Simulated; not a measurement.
Entries from a set of simulations; values are calculated unless marked as measured.

### Electron–phonon scattering in Pd-Pt stack of (111) layers

The cell holds 2 atoms: 1 Pd and 1 Pt. Cell: a = 2.654 Å, b = 2.654 Å, c = 28.326 Å, α = 90.0°, β = 90.0°, γ = 120.0°. Vacuum lies along c.

```xyz
2
Lattice="2.6543 0.0000 0.0000 -1.3272 2.2987 0.0000 0.0000 0.0000 28.3264" Properties=species:S:1:pos:R:3
Pd    0.0000    0.0000    5.4689
Pt    0.0000    1.5325    7.7943
```

```yaml
method: DFT PBEsol, scalar-relativistic, plane waves, PAW
program: unnamed code
settings_of_one_run: cutoff 420 eV, 18×18×1 k-mesh, Methfessel-Paxton occupations, smearing width 0.2 eV, 24×24×1 scattering mesh, 6×6×1 q-mesh
cost: 6 runs, 16 min in all on 4 threads of Arm Neoverse V1, shared host (the runs of this entry)
notes: Values taken over the cell’s volume include its vacuum. The program’s warnings: eigensolver not converged. No spin–orbit coupling, which matters for Pt. The structure is a hand-built model. In the run quoted no mode is imaginary at the wavevectors of the 6×6×1 mesh; another run of the session found or stopped at an imaginary mode. A coarser run stopped at an imaginary mode, so the soft modes hang on the meshes. Only scattering by harmonic phonons counts; impurities, grain boundaries and thermal expansion are left out. The structure was built by hand as an ordered model, and its stability against other phases was not tested.
run: PBEsol, q 6×6×1, k 18×18×1, scattering 24×24×1
coupling_constant_lambda: 2.38
log_mean_phonon_energy_omega_log: 5.66 meV
states_at_the_fermi_level: 5.09 states/eV/spin/cell
sheet_resistance_at_300_k: 260 Ω per square
change_between_its_two_finest_scattering_meshes: λ 87 %, resistivity at 300 K 3 %
time_of_that_run: 13 min
```

On the last rung that gave a resistivity at the base settings (q 6×6×1, k 18×18×1, scattering 24×24×1), Pd-Pt stack of (111) layers has λ = 2.4 and a phonon-limited sheet resistance of 260 Ω per square at 300 K. Twice the integral of α²F/ω over this curve gives λ = 2.4, half of it from below 6.55 meV.

[Logs are printed without paths, hosts, clocks, repeated set-up lines and the standing remarks that a program may print on its own settings, such as how far it seeks lower states.]

[Hosts, paths, dates, database ids (printed as entryN), source tags and the programs' standing remarks are cut or masked in the printed files.]
